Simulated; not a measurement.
# Si_i (4-fold void) in SiO2 (P4_2/mnm), charge +4

One charge state (+4) of a self-interstitial in SiO2 (P4_2/mnm), run in a cell of 96 host atoms with 1 Si put in.

Calculated with an electronic-structure code; plane-wave PAW DFT, r2SCAN; relaxation and single points of a defect supercell at fixed charge in a uniform background.

## (1) The starting structure

The cell holds 97 atoms: 33 Si and 64 O. Its edges and angles: a = 9.926 Å, b = 9.926 Å, c = 11.836 Å, α = 53.4°, β = 53.4°, γ = 73.2°. It derives from SiO2 (space group P4_2/mnm). Nearest the centre at fractional (0.688, 0.438, 0.562): Si97 at 0.00 Å, O68 at 1.66 Å, O89 at 1.66 Å, O83 at 1.66 Å, O70 at 1.66 Å, Si62 at 2.20 Å, Si85 at 2.20 Å, Si52 at 2.20 Å. The cell carries charge +4.

Screening for the image-charge correction: ε∞ = (3.41, 3.41, 3.58), ε0 = (11.60, 11.60, 9.01), computed on the host (DFPT, PBEsol, on the r2SCAN cell), and a cell off the functional's own equilibrium shifts the ionic part.

The cell's shortest repeat is 9.9 Å.

## (2) Relaxation, r2SCAN

Each atom starts 0.05 Å or so off its site in a random direction: a symmetric start keeps its symmetry, and would miss off-centre moves and Jahn–Teller distortions. Forces are taken at one point at (¼, ¼, ¼). The cell holds 4 electrons fewer than the neutral one, with a uniform background that keeps it neutral on the whole.

Contents of qp4.relax/input.yaml:

```yaml
crystal:
  lattice:
    - [0.0, 4.18479536, 2.66840475]
    - [4.18479536, 0.0, 2.66840475]
    - [4.18479536, 4.18479536, 0.0]
  atoms:
    - { symbol: Si, position: [0.0, 0.0, 0.0] }
    - { symbol: Si, position: [0.5, 0.5, 0.5] }
    - { symbol: Si, position: [0.25, 0.25, 0.25] }
    - { symbol: Si, position: [0.75, 0.75, 0.75] }
    - { symbol: O, position: [0.0, 0.0, 0.30610335] }
    - { symbol: O, position: [0.5, 0.5, 0.80610335] }
    - { symbol: O, position: [0.0, 0.0, 0.69389665] }
    - { symbol: O, position: [0.5, 0.5, 0.19389665] }
    - { symbol: O, position: [0.05610335, 0.44389665, 0.75] }
    - { symbol: O, position: [0.55610335, 0.94389665, 0.25] }
    - { symbol: O, position: [0.44389665, 0.05610335, 0.75] }
    - { symbol: O, position: [0.94389665, 0.55610335, 0.25] }
  supercell: [2, 2, 2]
  defects:
    - { interstitial: { symbol: Si, position: [0.6875, 0.4375, 0.5625] } }
total_charge: 4
basis:
  ecutwfc: 500
  xc_grid: 2
hamiltonian:
  xc: r2scan
  pseudopotentials: { kind: paw, paw: { folder: soft_1 } }
kpoints:
  mp_grid: { grid: [1, 1, 1], shift: [0.25, 0.25, 0.25] }
scf:
  occupations: { method: fixed }
  max_iter: 80
output:
  forces: true
  charged_corrections: { epsilon: [3.41, 3.41, 3.58], static_epsilon: [11.6, 11.6, 9.01] }
relax:
  f_tol: 0.02
  max_steps: 80
  random_displacement: { amplitude: 0.05, seed: 4224 }
checkpoint:
  write: "../qp4.relax.run"
  compress: false
  write_wavefunctions: true
  write_every: 100000
```

The run is started by

```sh
> dft run input.yaml --threads 8 --pin off --max-ram 22609MiB --backend cpu --events-out ev --progress --plain --runs-dir out
```

Numbers of over 12 decimals in the logs are rounded to 6 here.

What it wrote:

```text
[... repeated set-up lines and file paths are left out, and long positions are rounded to six places ...]
Engine: dft, aarch64-unknown-linux-gnu
Pseudopotentials: kind: paw
Pseudopotential: Si, paw, valence charge 4, recommended cutoff 500 eV (meta_gga), soft_1/Si.paw
Pseudopotential: O, paw, valence charge 6, recommended cutoff 500 eV (meta_gga), soft_1/O.paw
Functional definition: r2SCAN
  parameter k0 = 0.174
  parameter k1 = 0.065
  parameter a1 = 4.9479
  exchange = r2scan_x(k0 = k0, k1 = k1, a1 = a1)
  correlation = r2scan_c
Crystal: 97 atoms, lattice volume = 747.688 Å³
Basis set: ecut = 500 eV, 18959 PW (Γ), exchange–correlation on 150×150×180 points (8 copies of the dense FFT grid, shifted against one another)
Bands: 353, of which v1, the nominal top of the filled ones, is band 256 counted from 1 (255 counted from 0)
Symmetry: 1 space group operations
k-points: 1
Non-local potential: Si, projectors of the file, l = 0: 2, l = 1: 2, l = 2: 1
Non-local potential: O, projectors of the file, l = 0: 2, l = 1: 2, l = 2: 1
PAW form: soft (Blöchl's): semilocal exchange-correlation on the pseudo side does not see the compensation charge
PAW frozen core: Si, regenerated for the run's functional (the file was generated under x = pbe(κ = 0.804, μ = 0.219515), c = pbe(β = 0.066725))
PAW frozen core: O, regenerated for the run's functional (the file was generated under x = pbe(κ = 0.804, μ = 0.219515), c = pbe(β = 0.066725))
PAW one-centre angular grid: Si, 302 points (default); XC on 160 Gauss nodes
PAW one-centre angular grid: O, 302 points (default); XC on 160 Gauss nodes
Initial density: superposition of atomic densities (chi_scale 0.1, normalization cell, long waves kept (reshape's long-wave potential 0.29 eV rms))
Initial wavefunctions: pseudopotential atomic-orbital guess
Functional: x = r2scan, c = r2scan; τ floored in thin density (d = 2e-4 eV/Å³)
SCF iter   1: F=—  HF=-57646.360530 eV  |F-HF|=—  |Δ(HF+E_count)|=         —  Δρ=1.62e-1  dr2=1.70e2  dr2_τ=1.90e1  ethr=3.10e-3  ⟨swp⟩=6.0  Hψ=1337  notcnv=0  defer=94
preconditioner: auto → Resta (q_TF=auto, 2.561 Å⁻¹)  ε∞=3.2  [insulator: Δε(μ)=5.319 eV  Ē_g=20.915 eV  n_scr=200 (ndim 8)  ℏωp=30.7 eV  f_vac=0.000  ε∞_Penn≈3.2]
SCF iter   2: F=—  HF=-57612.218987 eV  |F-HF|=—  |Δ(HF+E_count)|=    3.41e1  Δρ=5.40e-2  dr2=1.26e1  dr2_τ=2.94e0  ethr=3.10e-3  ⟨swp⟩=3.0  Hψ=685  notcnv=0  defer=95
SCF iter   3: F=—  HF=-57615.814685 eV  |F-HF|=—  |Δ(HF+E_count)|=    3.60e0  Δρ=2.63e-2  dr2=2.40e0  dr2_τ=1.97e-1  ethr=2.47e-3  ⟨swp⟩=3.0  Hψ=620  notcnv=0  defer=95
SCF iter   4: F=—  HF=-57616.259662 eV  |F-HF|=—  |Δ(HF+E_count)|=   4.45e-1  Δρ=3.51e-3  dr2=5.96e-2  dr2_τ=1.00e-2  ethr=4.68e-4  ⟨swp⟩=3.0  Hψ=455  notcnv=0  defer=95
SCF iter   5: F=—  HF=-57616.251536 eV  |F-HF|=—  |Δ(HF+E_count)|=   8.13e-3  Δρ=1.09e-3  dr2=5.42e-3  dr2_τ=9.98e-4  ethr=1.16e-5  ⟨swp⟩=4.0  Hψ=521  notcnv=0  defer=95
SCF iter   6: F=—  HF=-57616.251960 eV  |F-HF|=—  |Δ(HF+E_count)|=   4.24e-4  Δρ=2.35e-4  dr2=2.88e-4  dr2_τ=3.80e-5  ethr=1.06e-6  ⟨swp⟩=2.0  Hψ=611  notcnv=0  defer=95
SCF iter   7: F=—  HF=-57616.252075 eV  |F-HF|=—  |Δ(HF+E_count)|=   1.15e-4  Δρ=7.98e-5  dr2=2.96e-5  dr2_τ=4.51e-6  ethr=5.62e-8  ⟨swp⟩=2.0  Hψ=516  notcnv=0  defer=95
SCF iter   8: F=-57616.252072 eV  HF=-57616.252072 eV  |F-HF|=3.31e-7  |Δ(HF+E_count)|=   2.91e-6  Δρ=1.91e-5  dr2=1.57e-6  dr2_τ=2.61e-7  ethr=1.95e-9  ⟨swp⟩=4.0  Hψ=1119  notcnv=0
SCF 1 converged in 8 iterations: F = -57616.252072 eV  dr2 = 1.57e-6
  greatest PAW one-centre occupation: 0.887 electrons in one spin orbital (limit 2), on the O atom at site 69 (counted from 0), in its partial waves of l = 0
relax step   1: F+E_penalty+E_count = -57616.25207214 eV  Δ(F+E_penalty+E_count) = +0.000e0 eV  max|allowed force component| = 1.663e1 eV/Å  Δτ_max = 0.0000 Å  (8 SCF iters, dr2 threshold 1.00e-5 eV, accepted)
[... the SCF cycles and remarks between the steps are left out from here to the last step ...]
relax step   2: F+E_penalty+E_count = -57626.57646710 eV  Δ(F+E_penalty+E_count) = -1.032e1 eV  max|allowed force component| = 9.353e0 eV/Å  Δτ_max = 0.1350 Å  (6 SCF iters, dr2 threshold 1.00e-4 eV, accepted)
relax step   3: F+E_penalty+E_count = -57632.29950361 eV  Δ(F+E_penalty+E_count) = -5.723e0 eV  max|allowed force component| = 2.230e0 eV/Å  Δτ_max = 0.2000 Å  (6 SCF iters, dr2 threshold 1.00e-4 eV, accepted)
relax step   4: F+E_penalty+E_count = -57632.74995120 eV  Δ(F+E_penalty+E_count) = -4.504e-1 eV  max|allowed force component| = 1.125e0 eV/Å  Δτ_max = 0.2000 Å  (6 SCF iters, dr2 threshold 1.00e-4 eV, accepted)
relax step   5: F+E_penalty+E_count = -57633.25962007 eV  Δ(F+E_penalty+E_count) = -5.097e-1 eV  max|allowed force component| = 1.641e0 eV/Å  Δτ_max = 0.2000 Å  (6 SCF iters, dr2 threshold 7.91e-5 eV, accepted)
relax step   6: F+E_penalty+E_count = -57633.58252643 eV  Δ(F+E_penalty+E_count) = -3.229e-1 eV  max|allowed force component| = 3.510e-1 eV/Å  Δτ_max = 0.2000 Å  (6 SCF iters, dr2 threshold 1.00e-4 eV, accepted)
relax step   7: F+E_penalty+E_count = -57633.59552390 eV  Δ(F+E_penalty+E_count) = -1.300e-2 eV  max|allowed force component| = 1.153e-2 eV/Å  Δτ_max = 0.0353 Å  (5 SCF iters, dr2 threshold 7.70e-6 eV, accepted)
iter 1 solved again at ethr=2.12e-10 eV; its pass at ethr=3.10e-3 eV (dr2=1.09e-6 eV) is discarded
SCF iter   1: F=—  HF=-57633.595524 eV  |F-HF|=—  |Δ(HF+E_count)|=         —  Δρ=1.43e-5  dr2=1.09e-6  dr2_τ=2.03e-7  ethr=2.12e-10  ⟨swp⟩=1.0  Hψ=793  notcnv=0  defer=94
SCF iter   2: F=—  HF=-57633.595524 eV  |F-HF|=—  |Δ(HF+E_count)|=   1.44e-7  Δρ=4.35e-6  dr2=1.24e-7  dr2_τ=1.68e-8  ethr=2.12e-10  ⟨swp⟩=2.0  Hψ=504  notcnv=0  defer=94
SCF iter   3: F=-57633.595524 eV  HF=-57633.595524 eV  |F-HF|=5.38e-10  |Δ(HF+E_count)|=   1.12e-8  Δρ=1.93e-6  dr2=2.68e-8  dr2_τ=1.55e-9  ethr=1.95e-11  ⟨swp⟩=4.0  Hψ=883  notcnv=0
SCF 8 converged in 3 iterations: F = -57633.595524 eV  dr2 = 2.68e-8
relax step   8: F+E_penalty+E_count = -57633.59552434 eV  Δ(F+E_penalty+E_count) = -4.451e-7 eV  max|allowed force component| = 1.171e-2 eV/Å  Δτ_max = 0.0000 Å  (3 SCF iters, accepted)
NSCF: frozen V_eff on 1 k-points
the band table was solved once a step of the walk had ended and its energy, with any forces and stress, was formed, with the checks that follow a solve (1804 applications of the Hamiltonian). They found nothing against the state; [...]
iter 1 solved again at ethr=5.24e-12 eV; its pass at ethr=3.10e-3 eV (dr2=2.68e-8 eV) is discarded
SCF iter   1: F=—  HF=-57633.595524 eV  |F-HF|=—  |Δ(HF+E_count)|=         —  Δρ=1.93e-6  dr2=2.68e-8  dr2_τ=1.54e-9  ethr=5.24e-12  ⟨swp⟩=1.0  Hψ=979  notcnv=0
SCF iter   2: F=-57633.595524 eV  HF=-57633.595524 eV  |F-HF|=8.15e-10  |Δ(HF+E_count)|=   1.48e-9  Δρ=1.15e-6  dr2=9.78e-9  dr2_τ=3.98e-10  ethr=5.23e-12  ⟨swp⟩=3.0  Hψ=764  notcnv=0
SCF 9 converged in 2 iterations: F = -57633.595524 eV  dr2 = 9.78e-9
NSCF: frozen V_eff on 1 k-points
the band table was solved once a step of the walk had ended and its energy, with any forces and stress, was formed, with the checks that follow a solve (1136 applications of the Hamiltonian). They found nothing against the state; [...]
SCF converged after 2 iterations
Free energy (F): -57633.595524 eV
Harris-Foulkes:  -57633.595524 eV  (|F-HF|=8.15e-10)
Internal energy: -57633.595524 eV  (E = F + TS)
E sigma→0 (E₀):  -57633.595524 eV
Fermi energy:    10.220657 eV
--- Per-component energies (eV) ---
  E_band       = 727.215943
  E_kinetic    = 12698.808494
  E_local      = -19359.456870  (includes V_loc(G=0)·N_el)
  E_nonlocal   = 3937.390347
  E_hartree    = 7167.875345
  E_xc         = -6373.309336
  E_vxc        = -8362.043749  (∫ρ·V_xc dr)
  E_paw        = -27713.775037  (= ΣΔE_a)
  E_vpaw       = -3019.796537  (= ΣTr[D̂ρ^β])
  E_aug_tail   = 0.019546  (compensation charges beyond the density's cutoff)
  E_vtau       = 496.544319  (kinetic-family band-sum trace: ∫τ·v_τ [+ j·A + Jᵃ·Aᵃ] dr)
  E_ewald      = -27986.581488
  E_core_change = -4.566524  (= ΣΔE_core)
  E_smearing   = -0.000000  (= −TS)
  E_closure    = -0.000000  (closes the sum)
  E_deformation_potential = 78.165491  (in the stress; not in F)
  Σ components = -57633.595524   (vs F -57633.595524, Δ=0.00e0)
--- Forces (eV/Å), atoms counted from 1 ---
  atom   1  Si     0.00006452    -0.00046766     0.00556523
  atom   2  Si    -0.00409529     0.00148683    -0.00391585
  [... 49 atoms left out ...]
  atom  52  Si    -0.00342265     0.00061743    -0.00031517
  [... 9 atoms left out ...]
  atom  62  Si     0.00200673     0.00427572    -0.00636173
  [... 5 atoms left out ...]
  atom  68  O      0.00932221    -0.00927015     0.00381982
  atom  69  O      0.00055260     0.00430650     0.00769889
  atom  70  O      0.00216419    -0.00692832    -0.00591099
  [... 12 atoms left out ...]
  atom  83  O     -0.00123239     0.00717661    -0.00538224
  [... 1 atom left out ...]
  atom  85  Si    -0.00148631    -0.00250329    -0.00569871
  [... 1 atom left out ...]
  atom  87  Si     0.00163204    -0.00087901    -0.00156565
  [... 1 atom left out ...]
  atom  89  O     -0.01063836     0.01079433     0.00406823
  [... 7 atoms left out ...]
  atom  97  Si     0.00119626    -0.00294946    -0.01172910
  max |Σ_I F_I| component: 1.76e-3 eV/Å
--- Charged-cell corrections in eV (Makov–Payne, q = +4.000 e, ε = [11.600, 11.600, 9.010]) ---
  F (periodic)     = -57633.595524  (uncorrected; the corrections below are reported, never added to it)
  E_corr1          = +3.438094  (monopole, q²α_M/2ε̄L, of the cell on which ε is isotropic)
  F Makov-Payne    = -57630.157430  (F + E_corr1; no measured alignment; for a localised charge, not one spread in a band: unchecked)
  no potential alignment in this run, which stands beside a crystal: run the host's input off dft write-host-input, and read the two finished runs by dft place-levels (neither reads a slab, a wire or a sheet, whose cell leaves a vacuum)
--- Band table (eV) ---
  k-point 0: bands = ["-13.9039", "-12.8614", "-12.7987", "-12.4681", [... 345 left out ...] "24.1707", "24.1886", "24.2132", "24.2526"]
--- Relaxed structure (8 steps of the walk, 8 accepted, 0 SCFs on fresh bases) ---
  F+E_penalty+E_count = -57633.59552434 eV   max|allowed force component| = 1.171e-2 eV/Å
  atoms:
    - { symbol: Si, position: [0.000289, -0.000800, 0.001992] }
    - { symbol: Si, position: [0.254958, 0.248470, 0.250281] }
    [... 49 atoms left out ...]
    - { symbol: Si, position: [0.896492, 0.361624, 0.360493] }
    [... 9 atoms left out ...]
    - { symbol: Si, position: [0.769209, 0.230397, 0.773706] }
    [... 5 atoms left out ...]
    - { symbol: O, position: [0.760458, 0.239092, 0.590341] }
    - { symbol: O, position: [0.544822, 0.232653, 0.847113] }
    - { symbol: O, position: [0.766976, 0.454567, 0.625109] }
    [... 12 atoms left out ...]
    - { symbol: O, position: [0.705464, 0.516171, 0.402772] }
    [... 1 atom left out ...]
    - { symbol: Si, position: [0.481217, 0.518330, 0.476191] }
    [... 1 atom left out ...]
    - { symbol: Si, position: [0.612456, 0.645669, 0.630895] }
    [... 1 atom left out ...]
    - { symbol: O, position: [0.489954, 0.509653, 0.659577] }
    [... 7 atoms left out ...]
    - { symbol: Si, position: [0.625281, 0.374441, 0.624891] }
```

Elapsed: 1.7 min, on 8 threads of Arm Neoverse V2, shared host; peak memory 2.5 GiB; 13 min of CPU time.

Step by step:

| step | energy less that of the first step (eV) | largest force component (eV/Å) |
| --- | --- | --- |
| 1 | 0.0000 | 16.6340 |
| 2 | -10.3244 | 9.3531 |
| 3 | -16.0474 | 2.2305 |
| 4 | -16.4979 | 1.1247 |
| 5 | -17.0075 | 1.6414 |
| 6 | -17.3305 | 0.3510 |
| 7 | -17.3435 | 0.0115 |
| 8 | -17.3435 | 0.0117 |

The atoms that moved most (Å, from the sites as typed, ahead of the random displacement, the mean shift of all atoms taken out):

| atom | dx | dy | dz | length |
| --- | --- | --- | --- | --- |
| Si97 | 0.000 | 0.000 | -0.659 | 0.659 |
| Si85 | -0.040 | -0.358 | 0.007 | 0.360 |
| Si62 | 0.040 | 0.358 | 0.007 | 0.360 |
| Si87 | 0.228 | -0.057 | 0.053 | 0.241 |
| Si52 | -0.228 | 0.057 | 0.053 | 0.241 |
| Si63 | -0.227 | 0.056 | -0.039 | 0.237 |
| Si16 | 0.227 | -0.056 | -0.039 | 0.237 |
| O24 | 0.138 | 0.094 | 0.157 | 0.229 |

The largest force component ends at 0.0117 eV/Å, within the tolerance of 0.02 eV/Å. The energy fell by 17.34 eV, counted from the randomly displaced start.

Neighbours of Si97 at the end:

| atom | distance (Å) |
| --- | --- |
| O68 | 1.653 |
| O89 | 1.653 |
| O70 | 1.807 |
| O24 | 1.807 |
| O83 | 1.807 |
| O69 | 1.808 |
| Si62 | 2.450 |
| Si85 | 2.451 |

Among the atoms that came to bonding distance: O24–Si97 1.81 Å (from 2.51); O69–Si97 1.81 Å (from 2.51).

[end of part 1 of 2]

[Logs are printed without paths, hosts, clocks, repeated set-up lines and the standing remarks that a program may print on its own settings, such as how far it seeks lower states.]

[Hosts, paths, dates, database ids (printed as entryN), source tags and the programs' standing remarks are cut or masked in the printed files.]

[A defect's name tells the site on which it was built; relaxed atoms can leave that site.]

[For some hosts the program warned that the k-mesh of the response run may be too coarse for force constants and the static dielectric constant; such warnings are not shown here.]
